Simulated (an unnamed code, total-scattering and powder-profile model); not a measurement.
# A powder scan of Li2CaO2

Simulated profile: kinematic lines, pseudo-Voigt shape with a Gaussian part from the instrument and a Lorentzian part 0.9λ/(D cos θ) + 4ε tan θ from the sample; no absorption or asymmetry.

Set-up: Cu Kα1+Kα2 X-rays, λ = 1.5406 Å (Kα1); 5° to 105° in steps of 0.013°; instrument width H² = U tan²θ + V tan θ + W with U = 0.00467, V = -0.00337, W = 0.00614 deg²; strongest peak 3000 counts, Poisson noise, background 2 % of it at low angle. The phase is pure Li2CaO2. A made-up structure: cell and coordinates come from a PBE relaxation of a made-up starting structure. Peaks picked from the smoothed scan:

```tsv
2θ (°)	height	FWHM (°)
16.192	78.5	0.137
30.722	13.0	0.186
34.908	100.0	0.204
45.480	43.6	0.249
49.962	4.5	0.242
54.614	19.7	0.300
57.348	5.5	0.301
59.790	9.9	0.302
66.451	6.3	0.332
68.553	1.3	0.320
73.669	4.4	0.376
77.167	4.6	0.371
85.304	1.9	0.511
91.213	2.9	0.486
93.173	1.9	0.396
98.078	3.3	0.576
```

Picked widths are read at half the prominence, so those of peaks with close neighbours or at the end of the range are artefacts. Each line has a Kα2 partner, which isn't picked apart here.

Q: What cell do the peaks give, and how far can it be trusted?

On hexagonal axes (1/d² = 4(h² + hk + k²)/(3a²) + l²/c²) the peaks free of neighbours at other d are 16.192° = 001, 30.722° = 100, 34.908° = 101, 45.480° = 102, 49.962° = 003, 54.614° = 110, 57.348° = 111, 59.790° = 013, 66.451° = 021, 73.669° = 022, 85.304° = 203, 91.213° = 211, 93.173° = 114. Least squares on the picked positions gives a = 3.3591 Å, c = 5.4709 Å, r.m.s. 0.0161° in 2θ. The other picked peaks are weak, overlap or lie at the end of the range, and are left out of the fit. Where Kα1 and Kα2 aren't resolved the maximum lies above the Kα1 position, which biases the cell low.

The simulation used a = 3.3596 Å, c = 5.4728 Å in P-3m1, with crystallites of 200 nm and microstrain 0.001; 24 lines above 0.2 % of the strongest lie in the range and 16 maxima were picked. The fitted edges miss the true ones by up to 0.0020 Å.

In the true structure no condition holds for general hkl: the lattice is primitive. The space group sets no further condition on zones or rows. Absences alone leave P3, P-3, P312, P321, P3m1, P31m, P-31m, P-3m1, P6, P-6, P6/m, P622, P6mm, P-6m2, P-62m and P6/mmm; intensities must choose among them.

Measured cost: 5 s on 4 threads of Arm Neoverse V2, shared host (unnamed code, cell relaxation, PBE, Li2CaO2, 5 atoms, k-mesh 9×9×5, cutoff 420 eV).

[Logs are printed without paths, hosts, clocks, repeated set-up lines and the standing remarks that a program may print on its own settings, such as how far it seeks lower states.]

[A formula made up here can match a known compound.]
